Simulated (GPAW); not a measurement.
## Screening of a field by Hf2CS2 MXene monolayer

Wanted: the out-of-plane polarisability of Hf2CS2 MXene monolayer.

Method: GPAW, PAW setups; layer in a repeated cell with vacuum, relaxation of atoms and in-plane cell, in the first sound run; inputs show where later runs differ, in GPAW 26.7.0.

## (1) The structure

The cell holds 5 atoms: 2 S, 2 Hf and 1 C. Cell: a = 3.289 Å, b = 3.289 Å, c = 22.220 Å, α = 90.0°, β = 90.0°, γ = 120.0°. Vacuum lies along c.

Coordinates:

```cif
data_structure
_symmetry_space_group_name_H-M 'P 1'
_symmetry_Int_Tables_number 1
_cell_length_a 3.2890
_cell_length_b 3.2890
_cell_length_c 22.2203
_cell_angle_alpha 90.000
_cell_angle_beta 90.000
_cell_angle_gamma 120.000
_cell_volume 208.17
loop_
_atom_site_label
_atom_site_type_symbol
_atom_site_fract_x
_atom_site_fract_y
_atom_site_fract_z
_atom_site_occupancy
S1 S 0.33333 0.66667 0.36003 1
Hf2 Hf 0.66667 0.33333 0.44160 1
C3 C 0.00000 0.00000 0.50000 1
Hf4 Hf 0.33333 0.66667 0.55840 1
S5 S 0.66667 0.33333 0.63997 1
```

## (2) Relaxation

The atoms are relaxed first, since the surface dipole, and with it the work function, follows the positions of the outer layers.

File run.py:

```python
import json
import numpy as np
from ase import Atoms
from ase.filters import FrechetCellFilter
from ase.optimize import BFGS
from gpaw import GPAW, PW

slab = Atoms(
    ['S', 'Hf', 'C', 'Hf', 'S'],
    positions=[
        [-0.00000, 1.89891, 8.00000],
        [1.64450, 0.94945, 9.81240],
        [0.00000, 0.00000, 11.11015],
        [-0.00000, 1.89891, 12.40790],
        [1.64450, 0.94945, 14.22030]],
    cell=[[3.289, 0.0, 0.0], [-1.6445, 2.84836, 0.0], [0.0, 0.0, 22.2203]],
    pbc=[True, True, True])

slab.calc = GPAW(mode=PW(600), xc='PBE', kpts={'size': (12, 12, 1), 'gamma': True},
                 occupations={'name': 'fermi-dirac', 'width': 0.05}, nbands='160%',
                 convergence={'density': 1e-05}, maxiter=200,
                 symmetry={'tolerance': 1e-3}, txt='slab.txt')
result = {}
# The in-plane cell is free; stress needs a cell that repeats along all three vectors
path = []
opt = BFGS(FrechetCellFilter(slab, mask=[1, 1, 0, 0, 0, 1]), maxstep=0.2)
opt.attach(lambda: path.append((slab.get_potential_energy(), slab.positions.tolist(), slab.get_forces().tolist())))
result['relaxed'] = bool(opt.run(fmax=0.02, steps=45))
result['path'] = path
result['cell'] = slab.cell.tolist()
print('in-plane lattice', slab.cell.cellpar().round(4)[[0, 1, 5]])
energy = slab.get_potential_energy()
fermi = slab.calc.get_fermi_level()
v = slab.calc.get_electrostatic_potential().mean((0, 1)) - fermi
n = slab.calc.get_pseudo_density().mean((0, 1))
L = slab.cell[2, 2]
z = np.arange(len(v)) * L / len(v)
low, high = slab.positions[:, 2].min(), slab.positions[:, 2].max()
below, above = np.interp([low - 5.8, high + 5.8], z, v)
slopes = [np.interp(x, z, np.gradient(v, z)) for x in (low - 5.8, high + 5.8)]
eps = np.array([[slab.calc.get_eigenvalues(k, s) for k in range(len(slab.calc.get_ibz_k_points()))]
                for s in range(slab.calc.get_number_of_spins())]) - fermi
top, bottom = eps[eps < 0].max(), eps[eps > 0].min()
dipole = slab.get_dipole_moment()[2]
print(f'energy {energy:.4f} eV, Fermi level {fermi:.4f} eV, dipole {dipole:.5f} e A')
print(f'potential 5.8 A off the faces, from the Fermi level: lower {below:.4f} eV, upper {above:.4f} eV')
print(f'slope of the potential there: lower {slopes[0]:.5f}, upper {slopes[1]:.5f} eV/A')
print(f'nearest levels on the mesh: {top:.4f} and {bottom:.4f} eV')
print('magnetic moment', round(slab.get_magnetic_moment(), 3))
result.update(energy=energy, fermi=fermi, dipole=dipole, below=below, above=above, slopes=slopes, edges=[top, bottom],
              z=z.tolist(), v=v.tolist(), n=n.tolist(), positions=slab.positions.tolist(),
              forces=slab.get_forces(apply_constraint=False).tolist(), moments=slab.get_magnetic_moments().tolist())
json.dump(result, open('result.json', 'w'))
```

Started as:

```sh
$ OMP_NUM_THREADS=1 OPENBLAS_NUM_THREADS=1 python run.py
```

Output:

```text
Step          Energy          fmax
BFGS:    0      -37.902075        2.053551
BFGS:    1      -38.094435        1.385259
BFGS:    2      -38.307866        1.228429
BFGS:    3      -38.355316        0.814918
BFGS:    4      -38.454672        0.543569
BFGS:    5      -38.529280        0.526220
BFGS:    6      -38.552823        0.299276
BFGS:    7      -38.557020        0.153023
BFGS:    8      -38.558844        0.125790
BFGS:    9      -38.560730        0.129399
BFGS:   10      -38.561517        0.059205
BFGS:   11      -38.561642        0.009056
in-plane lattice [  3.4417   3.4417 120.    ]
energy -38.5591 eV, Fermi level -0.9318 eV, dipole -0.00018 e A
potential 5.8 A off the faces, from the Fermi level: lower 6.2098 eV, upper 6.2098 eV
slope of the potential there: lower 0.00004, upper -0.00004 eV/A
nearest levels on the mesh: -0.0637 and 0.1283 eV
magnetic moment 0.0
```

The job ended after 18 min (1 thread of Arm Neoverse V1, shared host; peak memory 0.59 GiB).

This step gave:

```yaml
dipole_along_the_normal: -1.77e-4 e·Å
levels_nearest_the_fermi_level_on_the_mesh: -0.06371, 0.1283 eV from the Fermi level
```

The electrostatic potential energy of an electron (without an applied field's), less the Fermi level, planar mean oscillates, so the rows of the table below give means over windows of 1.76 Å about each position, cut where the curve ends. Its maxima inside the range that stand out by 2 % of the span (Å: eV): 8.9: -5.11, 10.7: -5.19, 11.6: -5.19, 13.3: -5.11. Its minima: 8.3: -14.8, 9.8: -19.0, 11.1: -8.98, 12.4: -19.0, 13.9: -14.8.

Table of electrostatic potential energy of an electron (without an applied field's), less the Fermi level, planar mean by z; means over each step:

```tsv
z (Å)	electrostatic potential energy of an electron (without an applied field's), less the Fermi level, planar mean (eV)
0.88	6.21
2.64	6.21
4.40	6.21
6.16	6.04
7.92	-4.93
9.68	-11.8
11.44	-8.51
13.20	-11.5
14.96	1.32
16.72	6.19
18.48	6.21
20.24	6.21
22.00	6.21
```

The pseudo valence density, planar mean by z:

z (Å), pseudo valence density, planar mean (e/Å³) and a bar:
```
        5      0.000 
        6      0.002 
        7      0.051 ##
        8      0.363 #############
        9      0.419 ##############
       10      0.867 ##############################
       11      0.445 ###############
       12      0.613 #####################
       13      0.504 #################
       14      0.362 #############
       15      0.098 ###
       16      0.004 
       17      0.000 
       18      0.000
```

The relaxation lowered the energy of the cell by 0.666 eV (energies extrapolated to zero smearing; the optimiser's log prints free energies). The largest force left on a free atom is 0.0091 eV/Å.

## (3) The slab's potential

With the geometry fixed, the planar mean of the potential gives the vacuum level on each side.

This step: GPAW, PAW setups; slab in vacuum (GPAW 26.7.0).

The cell differs from the one that the last finished run ended in (c 22.220 → 21.760 Å).

run.py: that of step 2 with these lines changed.

```diff
@@ -3,4 +3,2 @@
 from ase import Atoms
-from ase.filters import FrechetCellFilter
-from ase.optimize import BFGS
 from gpaw import GPAW, PW
@@ -10,23 +8,16 @@
     positions=[
-        [-0.00000, 1.89891, 8.00000],
-        [1.64450, 0.94945, 9.81240],
-        [0.00000, 0.00000, 11.11015],
-        [-0.00000, 1.89891, 12.40790],
-        [1.64450, 0.94945, 14.22030]],
-    cell=[[3.289, 0.0, 0.0], [-1.6445, 2.84836, 0.0], [0.0, 0.0, 22.2203]],
-    pbc=[True, True, True])
+        [0.00000, 1.98705, 8.00000],
+        [1.72084, 0.99352, 9.55482],
+        [-0.00000, -0.00000, 10.87979],
+        [0.00000, 1.98705, 12.20476],
+        [1.72084, 0.99352, 13.75958]],
+    cell=[[3.44167, -0.0, 0.0], [-1.72084, 2.98058, 0.0], [0.0, 0.0, 21.7596]],
+    pbc=[True, True, False])
 
-slab.calc = GPAW(mode=PW(600), xc='PBE', kpts={'size': (12, 12, 1), 'gamma': True},
+slab.calc = GPAW(mode=PW(500), xc='PBE', kpts={'size': (12, 12, 1), 'gamma': True},
                  occupations={'name': 'fermi-dirac', 'width': 0.05}, nbands='160%',
                  convergence={'density': 1e-05}, maxiter=200,
+                 poissonsolver={'dipolelayer': 'xy'},
                  symmetry={'tolerance': 1e-3}, txt='slab.txt')
 result = {}
-# The in-plane cell is free; stress needs a cell that repeats along all three vectors
-path = []
-opt = BFGS(FrechetCellFilter(slab, mask=[1, 1, 0, 0, 0, 1]), maxstep=0.2)
-opt.attach(lambda: path.append((slab.get_potential_energy(), slab.positions.tolist(), slab.get_forces().tolist())))
-result['relaxed'] = bool(opt.run(fmax=0.02, steps=45))
-result['path'] = path
-result['cell'] = slab.cell.tolist()
-print('in-plane lattice', slab.cell.cellpar().round(4)[[0, 1, 5]])
 energy = slab.get_potential_energy()
```

Output:

```text
energy -38.5467 eV, Fermi level -0.8205 eV, dipole -0.00049 e A
potential 5.8 A off the faces, from the Fermi level: lower 6.2077 eV, upper 6.2132 eV
slope of the potential there: lower 0.00002, upper -0.00002 eV/A
nearest levels on the mesh: -0.0637 and 0.1282 eV
magnetic moment 0.0
```

The job ended after 1.7 min (1 thread; peak memory 0.28 GiB).

This step gave:

```
dipole along the normal                    : -4.93e-4 e·Å
levels nearest the Fermi level on the mesh : -0.06368, 0.1282 eV from the Fermi level
upper work function                        : 6.213 eV
lower work function                        : 6.208 eV
```

Table of electrostatic potential energy of an electron (without an applied field's), less the Fermi level, planar mean by z:

```tsv
z (Å)	electrostatic potential energy of an electron (without an applied field's), less the Fermi level, planar mean (eV)
0.0	6.21
0.5	6.21
1.0	6.21
1.5	6.21
2.0	6.21
2.5	6.21
3.0	6.21
3.5	6.21
4.0	6.21
4.5	6.21
5.0	6.20
5.5	6.19
6.0	6.14
6.5	5.84
7.0	4.38
7.5	-2.23
8.0	-14.8
8.5	-6.17
9.0	-8.89
9.5	-18.8
10.0	-11.3
10.5	-5.40
11.0	-8.16
11.5	-6.31
12.0	-16.8
12.5	-15.0
13.0	-5.49
13.5	-10.9
14.0	-9.83
14.5	2.09
15.0	5.37
15.5	6.05
16.0	6.18
16.5	6.21
17.0	6.21
17.5	6.21
18.0	6.21
18.5	6.21
19.0	6.21
19.5	6.21
20.0	6.21
20.5	6.21
21.0	6.21
21.5	6.21
```

The pseudo valence density, planar mean by z:

z (Å), pseudo valence density, planar mean (e/Å³) and a bar:
```
        4       0.00 
        5       0.00 
        6       0.00 
        7       0.10 ####
        8       0.36 ############
        9       0.51 #################
       10       0.61 #####################
       11       0.44 ###############
       12       0.88 ##############################
       13       0.42 ##############
       14       0.36 ############
       15       0.05 ##
       16       0.00 
       17       0.00
```

The potential is flat to 2.2e-5 eV/Å where it is read, so the vacuum is wide enough.

## (4) Field on

A uniform field along the normal polarises the slab; the atoms stay fixed, so this is the electronic response alone.

run.py: that of step 3 with these lines changed.

```diff
@@ -4,2 +4,3 @@
 from gpaw import GPAW, PW
+from gpaw.external import ConstantElectricField
 
@@ -20,2 +21,3 @@
                  poissonsolver={'dipolelayer': 'xy'},
+                 external=ConstantElectricField(-0.2, [0, 0, 1]),
                  symmetry={'tolerance': 1e-3}, txt='slab.txt')
```

Output:

```text
energy -38.5553 eV, Fermi level -0.8213 eV, dipole -0.08562 e A
potential 5.8 A off the faces, from the Fermi level: lower 5.4570 eV, upper 6.9672 eV
slope of the potential there: lower -0.00033, upper -0.00036 eV/A
nearest levels on the mesh: -0.0636 and 0.1280 eV
magnetic moment 0.0
```

It took 6.6 min on 1 thread; peak memory 0.6 GiB.

Numbers from this step:

```yaml
dipole_along_the_normal: -0.08562 e·Å
levels_nearest_the_fermi_level_on_the_mesh: -0.06363, 0.1280 eV from the Fermi level
potential_below_the_slab_the_applied_field_s_own_ramp_left_out: 5.457 eV from the Fermi level
potential_above_the_slab_the_applied_field_s_own_ramp_left_out: 6.967 eV from the Fermi level
```

The electrostatic potential energy of an electron (without an applied field's), less the Fermi level, planar mean by z:

z (Å), electrostatic potential energy of an electron (without an applied field's), less the Fermi level, planar mean (eV) and a bar from the least value:
```
      0.0        6.2 #############################
      0.5        5.5 ############################
      1.0        5.5 ############################
      1.5        5.5 ############################
      2.0        5.5 ############################
      2.5        5.5 ############################
      3.0        5.5 ############################
      3.5        5.5 ############################
      4.0        5.5 ############################
      4.5        5.5 ############################
      5.0        5.5 ############################
      5.5        5.4 ############################
      6.0        5.4 ############################
      6.5        5.1 ############################
      7.0        3.7 ##########################
      7.5       -2.9 ###################
      8.0      -15.3 ####
      8.5       -6.6 ##############
      9.0       -9.3 ###########
      9.5      -19.1 
     10.0      -11.5 #########
     10.5       -5.5 ################
     11.0       -8.1 #############
     11.5       -6.2 ###############
     12.0      -16.6 ###
     12.5      -14.7 #####
     13.0       -5.1 ################
     13.5      -10.4 ##########
     14.0       -9.2 ###########
     14.5        2.8 #########################
     15.0        6.1 #############################
     15.5        6.8 ##############################
     16.0        6.9 ##############################
     16.5        7.0 ##############################
     17.0        7.0 ##############################
     17.5        7.0 ##############################
     18.0        7.0 ##############################
     18.5        7.0 ##############################
     19.0        7.0 ##############################
     19.5        7.0 ##############################
     20.0        7.0 ##############################
     20.5        7.0 ##############################
     21.0        7.0 ##############################
     21.5        6.7 ##############################
```

Force by atom:

```tsv
atom	x (eV/Å)	y (eV/Å)	z (eV/Å)	size
S1	0.0000	0.0000	0.0175	0.0175
Hf2	0.0000	0.0000	-0.0392	0.0392
C3	0.0000	0.0000	0.0446	0.0447
Hf4	0.0000	0.0000	-0.0567	0.0567
S5	0.0000	0.0000	0.0339	0.0339
```

The dipole is now -0.0856 e Å, against -4.9e-4 in the run without a field.

## (5) In a field

run.py: that of step 4 with these lines changed.

```diff
@@ -21,3 +21,3 @@
                  poissonsolver={'dipolelayer': 'xy'},
-                 external=ConstantElectricField(-0.2, [0, 0, 1]),
+                 external=ConstantElectricField(-0.1, [0, 0, 1]),
                  symmetry={'tolerance': 1e-3}, txt='slab.txt')
```

Output:

```text
energy -38.5489 eV, Fermi level -0.8207 eV, dipole -0.04280 e A
potential 5.8 A off the faces, from the Fermi level: lower 5.8333 eV, upper 6.5884 eV
slope of the potential there: lower -0.00015, upper -0.00019 eV/A
nearest levels on the mesh: -0.0637 and 0.1281 eV
magnetic moment 0.0
```

Wall time 6.6 min (1 thread); peak memory 0.6 GiB.

This step gave:

```yaml
dipole_along_the_normal: -0.04280 e·Å
levels_nearest_the_fermi_level_on_the_mesh: -0.06366, 0.1281 eV from the Fermi level
potential_below_the_slab_the_applied_field_s_own_ramp_left_out: 5.833 eV from the Fermi level
potential_above_the_slab_the_applied_field_s_own_ramp_left_out: 6.588 eV from the Fermi level
```

The electrostatic potential energy of an electron (without an applied field's), less the Fermi level, planar mean oscillates, so the rows of the table below give means over windows of 1.72 Å about each position, cut where the curve ends. Its maxima inside the range that stand out by 2 % of the span (Å: eV): 8.7: -5.37, 10.4: -5.24, 11.3: -5.15, 13.1: -4.95. Its minima: 8.0: -15.1, 9.5: -19.1, 10.9: -8.98, 12.2: -18.8, 13.8: -14.5.

Table of electrostatic potential energy of an electron (without an applied field's), less the Fermi level, planar mean by z; means over each step:

z (Å), electrostatic potential energy of an electron (without an applied field's), less the Fermi level, planar mean (eV) and a bar from the least value:
```
     0.86        5.9 #############################
     2.58        5.8 #############################
     4.30        5.8 #############################
     6.02        5.6 ############################
     7.74       -5.6 ##########
     9.46      -12.1 
    11.18       -8.2 ######
    12.90      -11.4 #
    14.62        0.5 ####################
    16.34        6.6 ##############################
    18.06        6.6 ##############################
    19.78        6.6 ##############################
    21.50        6.5 ##############################
```

The dipole is now -0.0428 e Å, against -4.9e-4 in the run without a field.

## (6) Field on

run.py: that of step 5 with these lines changed.

```diff
@@ -21,3 +21,3 @@
                  poissonsolver={'dipolelayer': 'xy'},
-                 external=ConstantElectricField(-0.1, [0, 0, 1]),
+                 external=ConstantElectricField(-0.05, [0, 0, 1]),
                  symmetry={'tolerance': 1e-3}, txt='slab.txt')
```

Output:

```text
energy -38.5473 eV, Fermi level -0.8206 eV, dipole -0.02140 e A
potential 5.8 A off the faces, from the Fermi level: lower 6.0218 eV, upper 6.3993 eV
slope of the potential there: lower -0.00007, upper -0.00011 eV/A
nearest levels on the mesh: -0.0637 and 0.1281 eV
magnetic moment 0.0
```

Elapsed: 6.6 min, on 1 thread; peak memory 0.6 GiB.

## (7) In a field

run.py: that of step 6 with these lines changed.

```diff
@@ -21,3 +21,3 @@
                  poissonsolver={'dipolelayer': 'xy'},
-                 external=ConstantElectricField(-0.05, [0, 0, 1]),
+                 external=ConstantElectricField(0.05, [0, 0, 1]),
                  symmetry={'tolerance': 1e-3}, txt='slab.txt')
```

Output:

```text
energy -38.5473 eV, Fermi level -0.8206 eV, dipole 0.02140 e A
potential 5.8 A off the faces, from the Fermi level: lower 6.3993 eV, upper 6.0218 eV
slope of the potential there: lower 0.00011, upper 0.00007 eV/A
nearest levels on the mesh: -0.0637 and 0.1281 eV
magnetic moment 0.0
```

The job ended after 6.5 min (1 thread; peak memory 0.6 GiB).

## (8) Field on

run.py: that of step 7 with these lines changed.

```diff
@@ -21,3 +21,3 @@
                  poissonsolver={'dipolelayer': 'xy'},
-                 external=ConstantElectricField(0.05, [0, 0, 1]),
+                 external=ConstantElectricField(0.1, [0, 0, 1]),
                  symmetry={'tolerance': 1e-3}, txt='slab.txt')
```

Output:

```text
energy -38.5489 eV, Fermi level -0.8207 eV, dipole 0.04280 e A
potential 5.8 A off the faces, from the Fermi level: lower 6.5884 eV, upper 5.8333 eV
slope of the potential there: lower 0.00019, upper 0.00015 eV/A
nearest levels on the mesh: -0.0637 and 0.1281 eV
magnetic moment 0.0
```

Wall time 6.5 min (1 thread); peak memory 0.6 GiB.

[end of part 1 of 2]

[Logs are printed without paths, hosts, clocks, repeated set-up lines and the standing remarks that a program may print on its own settings, such as how far it seeks lower states.]

[Hosts, paths, dates, database ids (printed as entryN), source tags and the programs' standing remarks are cut or masked in the printed files.]
